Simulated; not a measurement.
# 1T-CdBr2 monolayer in a perpendicular field, part 2 of 2

Aim: how the 1T-CdBr2 monolayer screens a field along its normal, and what the field does to its bands. A positive field points along +c.

Plane-wave DFT, PBE-D3(BJ), built-in PAW (set soft_1); PAW set soft_1.

So far, gap on the k-mesh (eV): step 2 (relaxing the slab) 3.29.

### Step 3. Single point, field 0

A sawtooth potential applies the field, turning back in the middle of the vacuum. With the dipole correction the typed value is the field outside the slab. The induced dipole is small, so the SCF threshold is tight.

The cell differs from the one that the last finished run ended in (c 35.369 → 21.173 Å).

input.yaml reads:

```yaml
crystal:
  lattice:
    - [3.9951163595, 0.0, 0.0]
    - [-1.9975581798, 3.4598722584, 0.0]
    - [0.0, 0.0, 21.1729295668]
  atoms:
    - { symbol: Br, position: [0.6666666667, 0.3333333333, 0.4250710782] }
    - { symbol: Cd, position: [0.0, 0.0, 0.5] }
    - { symbol: Br, position: [0.3333333333, 0.6666666667, 0.5749289218] }
kpoints:
  mp_grid: { grid: [12, 12, 1] }
  band_path:
    path: [[0, 0, 0], [0.5, 0, 0], [0.33333333, 0.33333333, 0], [0, 0, 0]]
    npoints: 16
hamiltonian:
  xc: pbe
  dispersion: d3bj
  pseudopotentials: { kind: paw, paw: { folder: soft_1 } }
scf:
  occupations: { method: fermi_dirac, width: 0.02585 }
  convergence: { dr2_threshold: 1.0e-10 }
efield:
  axis: 3
  dipole_correction: true
  ramp_position: 0.97
  ramp_width: 0.06
  amplitude: 0
output:
  dos: { projected: true, e_range: [-6, 5] }
  write_potential: true
  write_density: true
  volumetric_format: npy
  elf: true
```

Started as:

```
> dft run input.yaml --threads 2 --pin off --max-ram 3072MiB --backend cpu --events-out ev --progress --plain --runs-dir out
```

Numbers of over 12 decimals in the logs are rounded to 6 here.

The log of the run:

```text
[...]
Crystal: 3 atoms, lattice volume = 292.665 Å³
Basis set: ecut = 420 eV, 5771 PW (Γ)
Bands: 21, of which v1, the nominal top of the filled ones, is band 17 counted from 1 (16 counted from 0)
Symmetry: 6 space group operations
k-points: 19 of 144 (time reversal used)
[...]
SCF iter   1: F=—  HF=-13824.658241 eV  |F-HF|=—  |Δ(HF+E_count)|=         —  Δρ=1.46e-2  dr2=1.59e0  ethr=3.10e-3  p=0.000 e·Å  D=1.23e-14 V/Å  ΔV_dip=-0.00 eV  dr2_dipole=1.18e-8  V_vac-E_F(+/−)=5.38/5.38 eV  ⟨swp⟩=10.3  Hψ=2505  notcnv=0
efield: sawtooth ramp at fractional position 0.9700 (set: `efield.ramp_position`, or a place that a band, a saddle search or an elastic batch's reference lends), width 0.0600; the density the first Hamiltonian is built on has a dipole p = 0.000 e·Å; the dipole correction subtracts the counter field D = 1.23e-14 V/Å, which shifts the + side's vacuum level by -0.00 eV against the − side's; the planar-averaged density in the ramp window peaks in size at 1.3e-6 e/Å³
[...]
SCF iter   2: F=—  HF=-13824.188394 eV  |F-HF|=—  |Δ(HF+E_count)|=   4.70e-1  Δρ=6.81e-3  dr2=1.02e-1  ethr=3.10e-3  p=0.000 e·Å  D=3.23e-5 V/Å  ΔV_dip=-0.00 eV  dr2_dipole=2.79e-8  V_vac-E_F(+/−)=5.66/5.66 eV  ⟨swp⟩=3.2  Hψ=848  notcnv=0
[...]
SCF iter  11: F=-13824.171491 eV  HF=-13824.171491 eV  |F-HF|=1.09e-11  |Δ(HF+E_count)|=  9.82e-11  Δρ=3.74e-8  dr2=7.06e-12  ethr=1.00e-12  p=0.000 e·Å  D=7.65e-8 V/Å  ΔV_dip=-0.00 eV  dr2_dipole=6.39e-13  V_vac-E_F(+/−)=5.53/5.53 eV  ⟨swp⟩=3.2  Hψ=974  notcnv=0
SCF 1 converged in 11 iterations: F = -13824.171491 eV  dr2 = 7.06e-12
[...]
NSCF: frozen V_eff on 49 k-points
efield: sawtooth ramp at fractional position 0.9700 (kept from the solve that this one continues, or follows in the run), width 0.0600; the density the first Hamiltonian is built on has a dipole p = 0.000 e·Å; the dipole correction subtracts the counter field D = 7.65e-8 V/Å, which shifts the + side's vacuum level by -0.00 eV against the − side's; the planar-averaged density in the ramp window peaks in size at 1.3e-6 e/Å³
WARN: The output density's exchange-correlation potential varies sharply where the density is thin. Do not read a vacuum level from v_tot or v_xc, or from such a field of the output density. On a cell that repeats whose density bears no net charge and no dipole along the vacuum's axis use v_es (v_loc + v_h of the components); under efield.dipole_correction with no amplitude use v_es + v_field, which holds any externa [...]
SCF converged after 11 iterations
Free energy (F): -13824.171491 eV
[...]
Internal energy: -13824.171491 eV  (E = F + TS)
E sigma→0 (E₀):  -13824.171491 eV
Fermi energy:    -2.167665 eV
Dipole field:    D = -0.000001 V/Å  (p = -0.000001 e·Å, saw-weighted, corrected)
Work function:   Φ+ = 5.5306 eV   Φ− = 5.5305 eV
Levels:          The Fermi level and band energies are counted from a zero that moves with the ramp; work functions are not
[...]
--- Band table (eV; the first three rows and the last of 19) ---
  k-point 0: bands = [... 13 lower, -4.2408, -4.2408, -3.8435, -3.8435, -0.5494, 1.5419, 3.0649, 3.0790]
  k-point 1: bands = [... 13 lower, -4.4577, -4.3091, -4.0255, -3.8504, -0.3355, 1.8157, 3.0970, 3.1374]
  k-point 2: bands = [... 13 lower, -4.5233, -4.4857, -4.4079, -3.8736, 0.0947, 2.3360, 3.0880, 3.3505]
  k-point 18: bands = [... 13 lower, -5.9572, -5.6613, -4.2858, -4.2858, 0.5202, 3.5799, 3.5799, 5.2707]
```

Run time: 12 s. Hardware: 2 threads of Arm Neoverse V1, shared host; peak memory 0.5 GiB; 24 s of CPU time.

Numbers from this step:

| Property | Result |
| --- | --- |
| dipole along the normal | -1.31e-6 e·Å |
| gap along the path | 3.294 eV |
| smallest direct gap along the path | 3.294 eV |
| ionisation energy, upper face | 7.206 eV |
| electron affinity, upper face | 3.912 eV |
| gap, the smaller of path and mesh | 3.294 eV |

Running mean over a fixed 2.8 Å (it still follows the layers) of the planar mean; the ramp of the sawtooth is left out. Electron's electrostatic potential energy less the Fermi level against z:

z (Å), electron's electrostatic potential energy less the Fermi level (eV) and a bar from the least value:
```
      3.0       5.53 ##############################
      3.5       5.53 ##############################
      4.0       5.53 ##############################
      4.5       5.53 ##############################
      5.0       5.53 ##############################
      5.5       5.52 ##############################
      6.0       5.50 ##############################
      6.5       5.39 ##############################
      7.0       4.83 ############################
      7.5       3.18 #######################
      8.0       1.09 ################
      8.5      -0.50 ############
      9.0      -2.10 #######
      9.5      -3.72 ##
     10.0      -4.32 
     10.5      -4.04 #
     11.0      -4.22 
     11.5      -4.10 #
     12.0      -2.70 #####
     12.5      -1.02 ##########
     13.0       0.48 ###############
     13.5       2.44 #####################
     14.0       4.39 ###########################
     14.5       5.28 #############################
     15.0       5.48 ##############################
     15.5       5.52 ##############################
     16.0       5.53 ##############################
     16.5       5.53 ##############################
     17.0       5.53 ##############################
     17.5       5.53 ##############################
     18.0       5.53 ##############################
```

The density of states has structure finer than the step of the table below, so its rows give means over 0.25 eV, whole bins alone (the curve runs from -6 to 3.59 eV). Peaks (eV: height): -4.980: 16.9, -4.700: 7.64, -3.050: 8.70, -2.110: 20.4, -2.000: 12.4, -1.920: 8.30, 2.630: 8.16.

Table of density of states by energy, zero at the Fermi level of the run, which the smearing sets inside the gap; means over each step:

energy (eV), density of states (states/eV a cell) and a bar:
```
    -5.25        0.0 
    -5.00        5.6 ###################
    -4.75        3.0 ##########
    -4.50        0.0 
    -4.25        1.4 #####
    -4.00        2.5 #########
    -3.75        1.7 ######
    -3.50        2.0 #######
    -3.25        3.2 ###########
    -3.00        5.7 ####################
    -2.75        3.0 ##########
    -2.50        2.8 ##########
    -2.25        5.3 ##################
    -2.00        8.7 ##############################
    -1.75        3.8 #############
    -1.50        0.0 
    -1.25        0.0 
    -1.00        0.0 
    -0.75        0.0 
    -0.50        0.0 
    -0.25        0.0 
     0.00        0.0 
     0.25        0.0 
     0.50        0.0 
     0.75        0.0 
     1.00        0.0 
     1.25        0.0 
     1.50        0.0 
     1.75        0.2 #
     2.00        0.4 #
     2.25        2.1 #######
     2.50        4.3 ###############
     2.75        0.9 ###
     3.00        0.0
```

Projected DOS per atom over height of the atomic layer and energy from the Fermi level. Layers: Br Cd Br from below.

Ten even steps from '_' (0.00 states/eV) to '@' (2.85 states/eV), each cell a mean:
```
______
______
::**::
__::__
______
______
______
______
______
______
______
______
@@__@@
%%__%%
++__++
##__##
--__--
--__--
______
++==++
______
______
```
Columns: height of the atomic layer (Å) from 9 to 12.2; rows upwards: energy from the Fermi level (eV) from -5.96 to 3.58.

Electronic bands along the path, in eV, zero at the Fermi level of the run, which the smearing sets inside the gap:

```tsv
point	band 14	band 15	band 16	band 17	band 18	band 19	band 20	band 21
Γ	-2.07	-2.07	-1.68	-1.68	1.62	3.71	5.23	5.25
halfway	-2.72	-2.54	-2.18	-1.74	2.51	4.52	5.73	5.85
M	-3.05	-2.96	-1.99	-1.81	2.09	4.44	6.40	6.42
halfway	-3.38	-3.12	-2.11	-1.99	2.45	5.10	6.19	6.75
K	-3.79	-3.49	-2.12	-2.12	2.69	5.75	5.75	7.44
halfway	-3.19	-2.49	-2.11	-1.97	2.66	5.14	5.39	6.13
Γ	-2.07	-2.07	-1.68	-1.68	1.62	3.71	5.23	5.25
```

The electronic bands as a text plot (rows in eV, shown from -5.1 to 5.2 only):

```
    5.0 |++    +                  +++              +++++++++   ++
    4.6 |      +++++++++++++++++++                       +++
    4.2 |   +++                                             +
    3.7 |+++                                                 ++++
    3.3 |
    2.9 |                              ++++++    +++
    2.4 |       +++++++++        ++++++      ++++   ++++++
    2.0 |   ++++         ++++++++                         +++
    1.6 |+++                                                 ++++
    1.2 |
    0.7 |
    0.3 |
   -0.1 |
   -0.6 |
   -1.0 |
   -1.4 |
   -1.9 |*******************************  ***********************
   -2.3 |*************             ******************************
   -2.7 |    *** ***********                    ****   *****
   -3.1 |       ***   *****************     ****   ****
   -3.6 |          ***             *******************
   -4.0 |             ****        ******* *******
   -4.4 |                 ********
   -4.9 |********************************************************
         Γ                   M           K                      Γ
```

Electrostatic potential energy in the ca plane at fractional y = 0.000, with atoms of Cd within 0.2 Å of it. With pseudopotentials it is smooth inside the atoms' cores, unlike the true potential.

Ten even steps from '0' (-24 eV) to '9' (3 eV), each cell a mean:
```
99999999999999999999861000048999999999999999
99999999999999999999874100268999999999999999
99999999999999999999887655788999999999999999
99999999999999999998888888888889999999999999
99999999999999999988788999887789999999999999
99999999999999999998788888888889999999999999
99999999999999999998888777888899999999999999
99999999999999999999986312578999999999999999
99999999999999999999872000158999999999999999
99999999999999999999861000048999999999999999
```
Columns run along c (16.0 Å, from fractional 0.08 to 0.84 of the cell; values clipped at the 3rd and 97th percentile), rows up along a (4.0 Å). Atoms in or near the plane, at fractional coordinates: Cd at (0.50, 0.00).

ELF in the ca plane at fractional y = 0.000, with atoms of Cd within 0.2 Å of it. It is the smooth field of the valence electrons, not physical close to the nuclei.

Ten even steps from '0' (0.00) to '9' (0.93), each cell a mean:
```
00000000000000000000013587321000000000000000
00000000000000000011111343211110000000000000
00000000000000001245431111124543100000000000
00000000000000013567764101257776310000000000
00000000000000014678875201478887521000000000
00000000000000013578875201368876421000000000
00000000000000002456652111146664210000000000
00000000000000000123211222112321000000000000
00000000000000000000012455311000000000000000
00000000000000000000013698421000000000000000
```
Columns run along c (16.0 Å, from fractional 0.08 to 0.84 of the cell), rows up along a (4.0 Å). Atoms in or near the plane, at fractional coordinates: Cd at (0.50, 0.00).

Valence density in the ca plane at fractional y = 0.000, with atoms of Cd within 0.2 Å of it. It is the smooth field of the valence electrons, not physical close to the nuclei.

Ten steps, logarithmic in the rise over the least value, from '0' (0 e/Å³) to '9' (23 e/Å³), each cell a mean:
```
00000000000000000000014798520000000000000000
00000000000000000000012465310000000000000000
00000000000000000000111121111000000000000000
00000000000000000001111000111110000000000000
00000000000000000011111000111110000000000000
00000000000000000011111000111110000000000000
00000000000000000001111111111100000000000000
00000000000000000000011233210000000000000000
00000000000000000000013687410000000000000000
00000000000000000000015899620000000000000000
```
Columns run along c (16.0 Å, from fractional 0.08 to 0.84 of the cell), rows up along a (4.0 Å). Atoms in or near the plane, at fractional coordinates: Cd at (0.50, 0.00).

The gap is 3.29 eV, with the valence edge 7.21 eV and the conduction edge 3.91 eV under the upper vacuum level.

### Step 4. Atoms held, field 0.1 V/Å

Changes to input.yaml since step 3:

```diff
@@ -24,7 +24,6 @@
   dipole_correction: true
-  ramp_position: 0.97
-  ramp_width: 0.06
-  amplitude: 0
+  ramp_position: 0.948
+  ramp_width: 0.1039
+  amplitude: 0.1
 output:
-  dos: { projected: true, e_range: [-6, 5] }
   write_potential: true
@@ -32,2 +31 @@
   volumetric_format: npy
-  elf: true
```

The log of the run:

```text
[...]
Crystal: 3 atoms, lattice volume = 292.665 Å³
Basis set: ecut = 420 eV, 5771 PW (Γ)
Bands: 21, of which v1, the nominal top of the filled ones, is band 17 counted from 1 (16 counted from 0)
Symmetry: 6 space group operations
k-points: 19 of 144 (time reversal used)
[...]
--- Band table (eV; the first three rows and the last of 19) ---
  k-point 0: bands = [... 13 lower, -4.2425, -4.2425, -3.8424, -3.8424, -0.5503, 1.5407, 2.7760, 3.3199]
  k-point 1: bands = [... 13 lower, -4.4587, -4.3106, -4.0246, -3.8496, -0.3364, 1.8138, 2.8366, 3.3558]
  k-point 2: bands = [... 13 lower, -4.5236, -4.4869, -4.4070, -3.8731, 0.0940, 2.3293, 2.9807, 3.3760]
  k-point 18: bands = [... 13 lower, -5.9519, -5.6613, -4.2955, -4.2762, 0.5199, 3.5753, 3.5822, 5.2658]
[key lines of the parts left out:]
SCF converged after 11 iterations
Free energy (F): -13824.173266 eV
Fermi energy:    -2.167713 eV
Dipole field:    D = 0.021950 V/Å  (p = 0.035501 e·Å, saw-weighted, corrected)
```

Wall time 12 s (2 threads); peak memory 0.46 GiB.

The dipole is 0.0355 e·Å, and the gap 3.292 eV.

### Step 5. Single point, field -0.1 V/Å

Changes to input.yaml since step 4:

```diff
@@ -26,3 +26,3 @@
   ramp_width: 0.1039
-  amplitude: 0.1
+  amplitude: -0.1
 output:
```

The log of the run:

```text
[...]
Crystal: 3 atoms, lattice volume = 292.665 Å³
Basis set: ecut = 420 eV, 5771 PW (Γ)
Bands: 21, of which v1, the nominal top of the filled ones, is band 17 counted from 1 (16 counted from 0)
Symmetry: 6 space group operations
k-points: 19 of 144 (time reversal used)
[...]
--- Band table (eV; the first three rows and the last of 19) ---
  k-point 0: bands = [... 13 lower, -4.2426, -4.2426, -3.8426, -3.8426, -0.5505, 1.5405, 2.7759, 3.3198]
  k-point 1: bands = [... 13 lower, -4.4589, -4.3108, -4.0248, -3.8497, -0.3365, 1.8137, 2.8365, 3.3557]
  k-point 2: bands = [... 13 lower, -4.5237, -4.4870, -4.4072, -3.8732, 0.0938, 2.3291, 2.9805, 3.3758]
  k-point 18: bands = [... 13 lower, -5.9521, -5.6615, -4.2957, -4.2764, 0.5197, 3.5752, 3.5821, 5.2656]
[key lines of the parts left out:]
SCF converged after 11 iterations
Free energy (F): -13824.173266 eV
Fermi energy:    -2.167879 eV
Dipole field:    D = -0.021950 V/Å  (p = -0.035501 e·Å, saw-weighted, corrected)
```

It took 12 s on 2 threads; peak memory 0.47 GiB; 23 s of CPU time.

The dipole is -0.0355 e·Å, and the gap 3.292 eV.

### Step 6. Response, atoms held

This step: plane-wave DFT, PBE-D3(BJ), built-in PAW (set soft_1); response to a field along the normal, atoms held; PAW set soft_1.

The dipoles give the slope, and the difference of two potentials shows where the field is screened.

Numbers from this step:

```
equivalent conductor thickness p/(ε₀AE) : 4.647 Å
distance between the outer atoms        : 3.173 Å
```

The dipole of the cell by applied field:

```tsv
applied field (V/Å)	dipole of the cell (e·Å)
-0.1000	-0.0355
0.0000	-1.3e-6
0.1000	0.0355
```

Local field over the applied field, running mean. From the potentials at -0.1 and 0.1 V/Å; running mean over 2.5 Å. The local field over applied field by z:

z (Å), local field over applied field and a bar from the least value:
```
     4.12      1.000 ##############################
     4.41      1.000 ##############################
     4.85      0.998 ##############################
     5.15      0.997 ##############################
     5.59      0.991 ##############################
     5.88      0.982 #############################
     6.18      0.967 #############################
     6.62      0.918 ###########################
     6.91      0.862 #########################
     7.20      0.786 ######################
     7.65      0.648 #################
     7.94      0.549 ##############
     8.38      0.402 #########
     8.68      0.315 ######
     8.97      0.246 ###
     9.41      0.186 #
     9.70      0.171 
    10.00      0.166 
    10.44      0.161 
    10.73      0.161 
    11.17      0.166 
    11.47      0.171 
    11.76      0.186 #
    12.20      0.246 ###
    12.50      0.315 ######
    12.79      0.402 #########
    13.23      0.549 ##############
    13.53      0.648 #################
    13.97      0.786 ######################
    14.26      0.862 #########################
    14.56      0.918 ###########################
    15.00      0.967 #############################
    15.29      0.982 #############################
    15.59      0.991 ##############################
    16.03      0.997 ##############################
    16.32      0.998 ##############################
    16.76      1.000 ##############################
    17.06      1.000 ##############################
```

Electrons, planar mean, per unit field. Table of induced electron density by z:

```tsv
z (Å)	induced electron density (e/Å³ per V/Å)
4.12	8.1e-7
4.41	1.8e-6
4.85	5.6e-6
5.15	1.2e-5
5.59	3.6e-5
5.88	7.4e-5
6.18	1.5e-4
6.62	4.0e-4
6.91	7.3e-4
7.20	0.00130
7.65	0.00263
7.94	0.00344
8.38	0.00270
8.68	0.00143
8.97	8.1e-4
9.41	1.4e-4
9.70	-7.7e-4
10.00	-0.00105
10.44	-3.6e-4
10.73	3.6e-4
11.17	0.00105
11.47	7.7e-4
11.76	-1.4e-4
12.20	-8.1e-4
12.50	-0.00143
12.79	-0.00270
13.23	-0.00344
13.53	-0.00263
13.97	-0.00130
14.26	-7.3e-4
14.56	-4.0e-4
15.00	-1.5e-4
15.29	-7.4e-5
15.59	-3.6e-5
16.03	-1.2e-5
16.32	-5.6e-6
16.76	-1.8e-6
17.06	-8.1e-7
```

The smaller of the gaps on the path and on the k-mesh, counted as 0 under 0.03 eV; in a wide-gap layer a fall can come from a state in the tilted vacuum. The gap stays at 3.29 eV for applied field from -0.1 to 0.1 V/Å.

By hand: between -0.1 and 0.1 V/Å the dipole changes by 0.07100 e·Å, a slope of 0.3550 e·Å²/V. A perfect conductor of thickness t has p = ε₀AEt, so t = 180.95 × 0.3550 / 13.823 = 4.65 Å (e/ε₀ = 180.95 V·Å, A in Å²).

The induced dipole is that of a conductor 4.65 Å thick.

### Step 7. Results

```json
{
  "gap without field": "3.29 eV",
  "ionisation energy, upper face": "7.21 eV",
  "electron affinity, upper face": "3.91 eV",
  "equivalent conductor thickness, atoms held": "4.65 Å"
}
```

**Reading.** The induced dipole equals that of a perfect conductor 4.65 Å thick, while the outer atoms lie 3.17 Å apart; an out-of-plane ε follows only once a thickness t is chosen, by 1 − 1/ε = 4.65 Å / t. The gap stays within 0.01 eV of 3.29 eV over the fields run, up to 0.1 V/Å in size. Semilocal functionals give gaps that are too small, and excitons are not included. Spin-orbit coupling is left out, which matters for the bands of elements this heavy.

[Logs are printed without paths, hosts, clocks, repeated set-up lines and the standing remarks that a program may print on its own settings, such as how far it seeks lower states.]

[Hosts, paths, dates, database ids (printed as entryN), source tags and the programs' standing remarks are cut or masked in the printed files.]

[Maps of the electrostatic potential energy from the program leave out the sawtooth potential of an applied field or a dipole correction, so their vacuum need not be flat; planar profiles and work functions include it.]

[The density of states shown here was stored with 400 of the rows of the run's finer table, so its peaks can read low, often by over a quarter, or be missed, and its means over a window can be off by a tenth or more.]
